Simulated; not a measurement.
# Is the response still linear at 0.3 V/Å? 1T-SnS2 bilayer, AB

The dipole of a slab grows in proportion to a weak field along its normal. Does the weak-field slope carry to a strong field?

Set-up. Plane waves with PAW datasets (the program's set soft_1), PBE-D3(BJ); atoms held at their relaxed places, 18 Å of vacuum, dipole correction, cell area 11.64 Å², 18×18 k-points, smearing 0.05 eV. Without field the slab has a gap of 1.34 eV.

| run | field (V/Å) | dipole (e·Å) |
| --- | --- | --- |
| run 1 | −0.05 | −0.03093 |
| run 2 | 0.00 | 0.00000 |
| run 3 | 0.05 | 0.03094 |
| run 4 | 0.10 | 0.06186 |
| run 5 | 0.30 | ? |

Q: Estimate the withheld value from the rows shown.

A least-squares line through the 4 rows shown has slope 0.618620 and intercept 0.000002; no row lies more than 0.00001 e·Å off it. A perfect conductor with that slope would be 180.95 × 0.61862 / 11.64 = 9.62 Å thick. At 0.30 it gives 0.618620 × 0.30 + 0.000002 = 0.18559 e·Å, beyond the rows fitted. Rounding and scatter of the rows alone allow about ±0.00003 e·Å there.

The run itself gives 0.18570 e·Å: a miss of +0.00011 e·Å. That is under 1 % of the induced dipole, so the response is still linear.

Caveats: Ions are held, so this is the electronic response. Of the series that stay linear within 1 %, this collection keeps about one in seven, and it keeps all that bend.

Measured cost of this study's runs, whether or not they are used above (SnS2, 6 atoms, cutoff 420 eV), all on 4 threads of Arm Neoverse V1, shared host:

| run | level | k-mesh | runs | wall time |
| --- | --- | --- | --- | --- |
| cell relaxation | PBE-D3(BJ) | 12×12×1 | 1 | 68 s |
| SCF, bands and DOS | PBE-D3(BJ) | 18×18×1 | 2 | 31 to 32 s each |
| SCF and bands | PBE-D3(BJ) | 18×18×1 | 4 | 20 to 21 s each |
| relaxation of atoms | PBE-D3(BJ) | 12×12×1 | 2 | 14 to 15 s each |
| SCF and bands | PBE, spin-orbit | 12×12×1 | 2 | 68 to 94 s each |
